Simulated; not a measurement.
# Simulated STM of Rh(110) with every second atom of each close-packed row removed

Aim: Tersoff-Hamann images and vacuum spectra of Rh(110) with every second atom of each close-packed row removed.

Main program and level: unnamed code; plane-wave DFT, r2SCAN, built-in PAW, in the first sound run; inputs show where later runs differ.

Report form: the programs' logs are mostly left out.

## Step 1: Set-up

The cell holds 9 atoms: 9 Rh. Its edges and angles: a = 3.800 Å, b = 5.374 Å, c = 22.374 Å, α = 90.0°, β = 90.0°, γ = 90.0°. Vacuum lies along c.

As a file:

```cif
data_structure
_symmetry_space_group_name_H-M 'P 1'
_symmetry_Int_Tables_number 1
_cell_length_a 3.8000
_cell_length_b 5.3740
_cell_length_c 22.3740
_cell_angle_alpha 90.000
_cell_angle_beta 90.000
_cell_angle_gamma 90.000
_cell_volume 456.91
loop_
_atom_site_label
_atom_site_type_symbol
_atom_site_fract_x
_atom_site_fract_y
_atom_site_fract_z
_atom_site_occupancy
Rh1 Rh 0.00000 0.00000 0.37991 1
Rh2 Rh 0.00000 0.50000 0.37991 1
Rh3 Rh 0.50000 0.25000 0.43995 1
Rh4 Rh 0.50000 0.75000 0.43995 1
Rh5 Rh 0.00000 0.00000 0.50000 1
Rh6 Rh 0.00000 0.50000 0.50000 1
Rh7 Rh 0.50000 0.25000 0.56005 1
Rh8 Rh 0.50000 0.75000 0.56005 1
Rh9 Rh 0.00000 0.00000 0.62009 1
```

## Step 2: Relaxation

The structure is relaxed first, because levels and dipoles at a surface follow the positions of the outer atoms.

Input file input.yaml:

```yaml
crystal:
  lattice:
    - [3.8, 0.0, 0.0]
    - [0.0, 5.374011537, 0.0]
    - [0.0, 0.0, 22.374011537]
  atoms:
    - { symbol: Rh, position: [0.0, 0.0, 0.3799050513] }
    - { symbol: Rh, position: [0.0, 0.5, 0.3799050513] }
    - { symbol: Rh, position: [0.5, 0.25, 0.4399525256] }
    - { symbol: Rh, position: [0.5, 0.75, 0.4399525256] }
    - { symbol: Rh, position: [0.0, 0.0, 0.5] }
    - { symbol: Rh, position: [0.0, 0.5, 0.5] }
    - { symbol: Rh, position: [0.5, 0.25, 0.5600474744] }
    - { symbol: Rh, position: [0.5, 0.75, 0.5600474744] }
    - { symbol: Rh, position: [0.0, 0.0, 0.6200949487] }
kpoints:
  mp_grid: { grid: [7, 5, 1] }
hamiltonian:
  xc: r2scan
scf:
  occupations: { method: fermi_dirac, width: 0.1 }
  convergence: { dr2_threshold: 1.0e-08 }
efield:
  axis: 3
  dipole_correction: true
  ramp_position: 0.97
  ramp_width: 0.06
relax:
  f_tol: 0.015
  max_steps: 90
  constraints: [{ sites: [0, 1, 2, 3] }]
output:
  write_potential: true
  write_density: true
  volumetric_format: npy
```

Started as:

```console
dft run input.yaml --threads 4 --pin off --max-ram 6144MiB --backend cpu --events-out ev --progress --plain --runs-dir out
```

Run time: 3.6 min. Hardware: 4 threads of Arm Neoverse V1, shared host; peak memory 2.2 GiB.

Step by step:

| step | energy less that of the first step (eV) | largest force component (eV/Å) |
| --- | --- | --- |
| 1 | 0.0000 | 1.5700 |
| 2 | -0.1512 | 0.3789 |
| 3 | -0.1619 | 0.1208 |
| 4 | -0.1643 | 0.0476 |
| 5 | -0.1645 | 0.0168 |
| 6 | -0.1646 | 0.0092 |

The run keeps the 4 symmetry operations that it works with, so distortions that break them were not tested.

The atoms that moved most (Å):

| atom | dx | dy | dz | length |
| --- | --- | --- | --- | --- |
| Rh9 | 0.000 | 0.000 | -0.213 | 0.213 |
| Rh5 | 0.000 | 0.000 | -0.055 | 0.055 |
| Rh7 | 0.000 | 0.032 | -0.024 | 0.040 |
| Rh8 | 0.000 | -0.032 | -0.024 | 0.040 |
| Rh6 | 0.000 | 0.000 | -0.026 | 0.026 |

The relaxed structure:

```cif
data_structure
_symmetry_space_group_name_H-M 'P 1'
_symmetry_Int_Tables_number 1
_cell_length_a 3.8000
_cell_length_b 5.3740
_cell_length_c 22.3740
_cell_angle_alpha 90.000
_cell_angle_beta 90.000
_cell_angle_gamma 90.000
_cell_volume 456.91
loop_
_atom_site_label
_atom_site_type_symbol
_atom_site_fract_x
_atom_site_fract_y
_atom_site_fract_z
_atom_site_occupancy
Rh1 Rh 0.00000 0.00000 0.37991 1
Rh2 Rh 0.00000 0.50000 0.37991 1
Rh3 Rh 0.50000 0.25000 0.43995 1
Rh4 Rh 0.50000 0.75000 0.43995 1
Rh5 Rh 0.00000 0.00000 0.49755 1
Rh6 Rh 0.00000 0.50000 0.49882 1
Rh7 Rh 0.50000 0.25595 0.55898 1
Rh8 Rh 0.50000 0.74405 0.55898 1
Rh9 Rh 0.00000 0.00000 0.61056 1
```

Numbers from this step:

| Property | Result |
| --- | --- |
| energy at zero smearing | -57729.7792 eV |
| work function, upper face | 4.459 eV |
| work function, lower face | 4.544 eV |
| dipole along the normal | 0.009688 e·Å |
| step between the vacuum levels | -0.08585 eV |

The relaxation took 6 steps and lowered the energy by 0.16 eV; the largest force on the free atoms ends at 0.0092 eV/Å.

The work function of the upper face is 4.46 eV.

## Step 3: Images and spectra

This step: plane-wave DFT, r2SCAN, built-in PAW; Tersoff-Hamann images.

In the Tersoff-Hamann model the current follows the density of the states between the Fermi level and the bias, at the tip's place. That density is a faint tail, so the mesh is dense, empty bands are added and converged tightly, and narrow windows give the spectrum.

Input file input.yaml:

```yaml
crystal:
  lattice:
    - [3.8, 0.0, 0.0]
    - [0.0, 5.374011537, 0.0]
    - [0.0, 0.0, 22.374011537]
  atoms:
    - { symbol: Rh, position: [0.0, 0.0, 0.3799050513] }
    - { symbol: Rh, position: [0.0, 0.5, 0.3799050513] }
    - { symbol: Rh, position: [0.5, 0.25, 0.4399525256] }
    - { symbol: Rh, position: [0.5, 0.75, 0.4399525256] }
    - { symbol: Rh, position: [0.0, 0.0, 0.4975499499] }
    - { symbol: Rh, position: [0.0, 0.5, 0.4988169279] }
    - { symbol: Rh, position: [0.5, 0.255948923, 0.5589768144] }
    - { symbol: Rh, position: [0.5, 0.744051077, 0.5589768144] }
    - { symbol: Rh, position: [0.0, 0.0, 0.6105551868] }
kpoints:
  mp_grid: { grid: [16, 12, 1] }
hamiltonian:
  xc: r2scan
scf:
  occupations: { method: fermi_dirac, width: 0.05 }
  convergence: { dr2_threshold: 1.0e-09 }
  n_extra_bands: 20
efield:
  axis: 3
  dipole_correction: true
  ramp_position: 0.97
  ramp_width: 0.06
output:
  band_densities:
    - { e_range: [-0.3, 0] }
    - { e_range: [-1.0, 0] }
    - { e_range: [-2.0, 0] }
    - { e_range: [0, 0.3] }
    - { e_range: [0, 1.0] }
    - { e_range: [0, 2.0] }
    - { e_range: [-2.0, -1.8] }
    - { e_range: [-1.8, -1.6] }
    - { e_range: [-1.6, -1.4] }
    - { e_range: [-1.4, -1.2] }
    - { e_range: [-1.2, -1.0] }
    - { e_range: [-1.0, -0.8] }
    - { e_range: [-0.8, -0.6] }
    - { e_range: [-0.6, -0.4] }
    - { e_range: [-0.4, -0.2] }
    - { e_range: [-0.2, 0.0] }
    - { e_range: [0.0, 0.2] }
    - { e_range: [0.2, 0.4] }
    - { e_range: [0.4, 0.6] }
    - { e_range: [0.6, 0.8] }
    - { e_range: [0.8, 1.0] }
    - { e_range: [1.0, 1.2] }
    - { e_range: [1.2, 1.4] }
    - { e_range: [1.4, 1.6] }
    - { e_range: [1.6, 1.8] }
    - { e_range: [1.8, 2.0] }
  band_residual_tolerance: 0.0001
  dos: { projected: true, e_range: [-5, 4] }
  write_potential: true
  write_density: true
  volumetric_format: npy
```

Elapsed: 5.7 min, on 4 threads; peak memory 4.4 GiB; 23 min of CPU time.

Numbers from this step:

| Quantity | Value |
| --- | --- |
| energy at zero smearing | -57729.7607 eV |
| work function, upper face | 4.476 eV |
| work function, lower face | 4.530 eV |
| dipole along the normal | 0.006155 e·Å |
| decay constant at -0.3 V | 1.211 Å⁻¹ |
| decay constant at -1 V | 1.234 Å⁻¹ |
| decay constant at -2 V | 1.253 Å⁻¹ |
| decay constant at +0.3 V | 1.242 Å⁻¹ |
| decay constant at +1 V | 1.038 Å⁻¹ |
| decay constant at +2 V | 1.009 Å⁻¹ |
| step between the vacuum levels | -0.05454 eV |

Tip height over the top atom over a1 and a2. Constant current at the density 8.035e-06 e/Å^3, sample bias +0.3 V.

Ten even steps from '_' (3.12 Å) to '@' (3.68 Å):
```
@@@@@@@@@@@@@@@@@@@@@@@@@@@@@@@@@@@@@@@@@@@@@@@@@@@@@@@@@@@@
@@@@@@@@@@@@@@@@@@@@@@@@@@@@@@@@@@@@@@@@@@@@@@@@@@@@@@@@@@@@
%%%%%%%%%%%%%%%%%%%%%%%%%%%%%%%%%%%%%%%%%%%%%%%%%%%%%%%%%%%%
############################################################
************************************************************
++++++++++++++++++++++++++++++++++++++++++++++++++++++++++++
------------------------------------------------------------
::::::::::::::::::::::::::::::::::::::::::::::::::::::::::::
________________________..............______________________
____________________________________________________________
________________________..............______________________
::::::::::::::::::::::::::::::::::::::::::::::::::::::::::::
------------------------------------------------------------
++++++++++++++++++++++++++++++++++++++++++++++++++++++++++++
************************************************************
############################################################
%%%%%%%%%%%%%%%%%%%%%%%%%%%%%%%%%%%%%%%%%%%%%%%%%%%%%%%%%%%%
@@@@@@@@@@@@@@@@@@@@@@@@@@@@@@@@@@@@@@@@@@@@@@@@@@@@@@@@@@@@
@@@@@@@@@@@@@@@@@@@@@@@@@@@@@@@@@@@@@@@@@@@@@@@@@@@@@@@@@@@@
@@@@@@@@@@@@@@@@@@@@@@@@@@@@@@@@@@@@@@@@@@@@@@@@@@@@@@@@@@@@
```
Columns: a1 from 0 to 0.967; rows upwards: a2 from 0 to 0.95.

Tip height over the top atom over a1 and a2. Constant current at the density 9.641e-05 e/Å^3, sample bias +1 V.

Ten even steps from '_' (3.05 Å) to '@' (3.77 Å):
```
@@@@@@@@@@@@@@@@%%%%%%%%##############%%%%%%%%@@@@@@@@@@@@@@
@@@@@@@@@@@@%%%%%%%%######################%%%%%%%%@@@@@@@@@@
%%%%%%%%%%%%%%%%########**************########%%%%%%%%%%%%%%
################************++++++************##############
****************++++++++++==========++++++++++**************
++++++++++++==========------------------==========++++++++++
------------------::::::::::::::::::::::::::----------------
::::::::::::::..................................::::::::::::
..............__________________________________............
....______________________________________________________..
..............__________________________________............
::::::::::::::..................................::::::::::::
------------------::::::::::::::::::::::::::----------------
++++++++++++==========------------------==========++++++++++
****************++++++++++==========++++++++++**************
################************++++++************##############
%%%%%%%%%%%%%%%%########**************########%%%%%%%%%%%%%%
@@@@@@@@@@@@%%%%%%%%######################%%%%%%%%@@@@@@@@@@
@@@@@@@@@@@@@@@@%%%%%%%%##############%%%%%%%%@@@@@@@@@@@@@@
@@@@@@@@@@@@@@@@%%%%%%%%%%##########%%%%%%%%%%@@@@@@@@@@@@@@
```
Columns: a1 from 0 to 0.967; rows upwards: a2 from 0 to 0.95.

Tip height over the top atom over a1 and a2. Constant current at the density 2.905e-04 e/Å^3, sample bias +2 V.

Ten even steps from '_' (3.04 Å) to '@' (3.77 Å):
```
@@@@@@@@@@@@@@@@@@%%%%%%%%%%%%%%%%%%%%%%%%%%@@@@@@@@@@@@@@@@
@@@@@@@@@@@@@@%%%%%%%%%%%%%%%%%%%%%%%%%%%%%%%%%%@@@@@@@@@@@@
%%%%%%%%%%%%%%%%%%##########################%%%%%%%%%%%%%%%%
####################**********************##################
****************++++++++++++++++++++++++++++++**************
++++++++++++======================================++++++++++
--------------------::::::::::::::::::::::------------------
::::::::::::......................................::::::::::
............______________________________________..........
____________________________________________________________
............______________________________________..........
::::::::::::......................................::::::::::
--------------------::::::::::::::::::::::------------------
++++++++++++======================================++++++++++
****************++++++++++++++++++++++++++++++**************
####################**********************##################
%%%%%%%%%%%%%%%%%%##########################%%%%%%%%%%%%%%%%
@@@@@@@@@@@@@@%%%%%%%%%%%%%%%%%%%%%%%%%%%%%%%%%%@@@@@@@@@@@@
@@@@@@@@@@@@@@@@@@%%%%%%%%%%%%%%%%%%%%%%%%%%@@@@@@@@@@@@@@@@
@@@@@@@@@@@@@@@@@@@@%%%%%%%%%%%%%%%%%%%%%%@@@@@@@@@@@@@@@@@@
```
Columns: a1 from 0 to 0.967; rows upwards: a2 from 0 to 0.95.

Tip height over the top atom over a1 and a2. Constant current at the density 6.023e-05 e/Å^3, sample bias -2 V.

Ten even steps from '0' (3.20 Å) to '9' (3.69 Å):
```
999999999888888888888899999999
999999888888877777888888899999
888888887777777777777778888888
777777777666666666666677777777
666666655555555555555555666666
555544444444333333344444444555
333333332222222222222223333333
222211111111111111111111111222
000000000000000000000000000000
000000000000000000000000000000
000000000000000000000000000000
222211111111111111111111111222
333333332222222222222223333333
555544444444333333344444444555
666666655555555555555555666666
777777777666666666666677777777
888888887777777777777778888888
999999888888877777888888899999
999999999888888888888899999999
999999999988888888888999999999
```
Columns: a1 from 0 to 0.967; rows upwards: a2 from 0 to 0.95.

Density over a1 and a2. Constant height 3.5 Å over the top atom, sample bias -0.3 V.

Ten even steps from '0' (0.62 × 1e-5 e/Å³) to '9' (2.80 × 1e-5 e/Å³):
```
999999888887777777778888899999
888888887777766666777778888888
777777766666665556666666777777
666665555555444444455555556666
444444444433333333333444444444
333333222222222222222222233333
222211111111111111111111111222
111111000000000000000000011111
000000000000000000000000000000
000000000000000000000000000000
000000000000000000000000000000
111111000000000000000000011111
222211111111111111111111111222
333333222222222222222222233333
444444444433333333333444444444
666665555555444444455555556666
777777766666665556666666777777
888888887777766666777778888888
999999888887777777778888899999
999999998888777777788889999999
```
Columns: a1 from 0 to 0.967; rows upwards: a2 from 0 to 0.95.

Local density of states 4 A over the top atom against energy, zero at the Fermi level; values in e/(Å³ eV):

| energy (eV) | mean over the cell | over Rh (atom 9) |
| --- | --- | --- |
| -1.90 | 2.1e-6 | 3.1e-6 |
| -1.70 | 3.5e-6 | 6.9e-6 |
| -1.50 | 3.6e-6 | 4.7e-6 |
| -1.30 | 2.5e-6 | 3.4e-6 |
| -1.10 | 4.3e-6 | 6.0e-6 |
| -0.90 | 8.6e-6 | 1.3e-5 |
| -0.70 | 1.0e-5 | 1.5e-5 |
| -0.50 | 1.6e-5 | 2.4e-5 |
| -0.30 | 1.9e-5 | 3.2e-5 |
| -0.10 | 1.6e-5 | 2.4e-5 |
| 0.10 | 8.4e-6 | 1.2e-5 |
| 0.30 | 5.7e-6 | 9.2e-6 |
| 0.50 | 1.3e-5 | 3.2e-5 |
| 0.70 | 2.6e-5 | 5.0e-5 |
| 0.90 | 1.2e-4 | 1.8e-4 |
| 1.10 | 8.6e-5 | 1.4e-4 |
| 1.30 | 9.2e-5 | 1.4e-4 |
| 1.50 | 7.4e-5 | 1.2e-4 |
| 1.70 | 7.4e-5 | 1.3e-4 |
| 1.90 | 3.4e-5 | 5.5e-5 |

States from 0 to 2 eV. Table of planar mean of the window's density by height over the top atom:

| height over the top atom (Å) | planar mean of the window's density (e/Å³) |
| --- | --- |
| 1.50 | 0.0128 |
| 1.75 | 0.00829 |
| 2.00 | 0.00528 |
| 2.25 | 0.00333 |
| 2.50 | 0.00207 |
| 2.75 | 0.00128 |
| 3.00 | 7.8e-4 |
| 3.25 | 4.8e-4 |
| 3.50 | 2.9e-4 |
| 3.75 | 1.8e-4 |
| 4.00 | 1.1e-4 |
| 4.25 | 6.4e-5 |
| 4.50 | 3.9e-5 |
| 4.75 | 2.3e-5 |
| 5.00 | 1.4e-5 |
| 5.25 | 8.4e-6 |
| 5.50 | 5.1e-6 |
| 5.75 | 3.0e-6 |
| 6.00 | 1.8e-6 |
| 6.25 | 1.1e-6 |
| 6.50 | 6.8e-7 |
| 6.75 | 4.2e-7 |
| 7.00 | 2.6e-7 |

Projected DOS per atom over height of the atomic layer and energy from the Fermi level. Layers: Rh2 Rh2 Rh2 Rh2 Rh from below.

Values in states/eV, 22 rows by 5 columns, each cell a mean:
```
0.22 0.21 0.16 0.17 0.23
0.25 0.30 0.23 0.21 0.24
0.21 0.25 0.16 0.22 0.30
0.26 0.21 0.23 0.22 0.20
0.22 0.19 0.20 0.19 0.19
0.30 0.24 0.28 0.26 0.33
0.30 0.24 0.33 0.34 0.54
0.84 0.81 0.93 0.88 1.12
1.51 1.64 1.61 1.27 1.25
2.40 1.90 1.66 2.25 2.14
2.20 1.61 1.06 2.13 2.48
2.10 1.40 1.31 1.67 3.15
1.69 1.13 1.22 1.28 2.14
2.50 1.02 1.52 1.39 2.40
1.94 1.04 1.14 1.27 2.09
2.09 1.65 1.52 2.10 1.82
2.00 1.84 1.58 2.08 1.45
1.68 1.51 1.34 1.79 1.68
1.40 1.65 1.07 1.56 1.38
1.09 1.57 1.02 1.30 0.82
0.85 1.64 1.63 1.37 0.67
0.62 1.33 2.01 1.24 0.61
```
Columns: height of the atomic layer (Å) from 8.5 to 13.7 (not evenly spaced); rows upwards: energy from the Fermi level (eV) from -4.97 to 3.92.

Band density in the cb plane at fractional x = 0.000, with atoms of Rh within 0.2 Å of it.

Values in Å⁻³, 8 rows by 16 columns, each cell a mean:
```
0.00 0.00 0.00 0.00 0.01 0.12 0.13 0.02 0.14 0.04 0.10 0.22 0.01 0.00 0.00 0.00
0.00 0.00 0.00 0.00 0.00 0.01 0.01 0.00 0.02 0.01 0.02 0.04 0.01 0.00 0.00 0.00
0.00 0.00 0.00 0.00 0.01 0.04 0.04 0.00 0.04 0.01 0.00 0.00 0.00 0.00 0.00 0.00
0.00 0.00 0.00 0.00 0.01 0.21 0.22 0.02 0.18 0.08 0.00 0.00 0.00 0.00 0.00 0.00
0.00 0.00 0.00 0.00 0.01 0.16 0.16 0.02 0.13 0.05 0.00 0.00 0.00 0.00 0.00 0.00
0.00 0.00 0.00 0.00 0.00 0.01 0.02 0.00 0.02 0.01 0.00 0.01 0.00 0.00 0.00 0.00
0.00 0.00 0.00 0.00 0.00 0.03 0.03 0.01 0.04 0.01 0.04 0.09 0.01 0.00 0.00 0.00
0.00 0.00 0.00 0.00 0.01 0.16 0.18 0.02 0.17 0.05 0.13 0.25 0.02 0.00 0.00 0.00
```
Columns run along c (16.0 Å, from fractional 0.12 to 0.83 of the cell), rows up along b (5.4 Å). Atoms in or near the plane, at fractional coordinates: Rh at (0.38, 0.00), Rh at (0.38, 0.50), Rh at (0.50, 0.00), Rh at (0.50, 0.50), Rh at (0.61, 0.00).

(Continued in part 2 of 2.)

[Logs are printed without paths, hosts, clocks, repeated set-up lines and the standing remarks that a program may print on its own settings, such as how far it seeks lower states.]

[Hosts, paths, dates, database ids (printed as entryN), source tags and the programs' standing remarks are cut or masked in the printed files.]
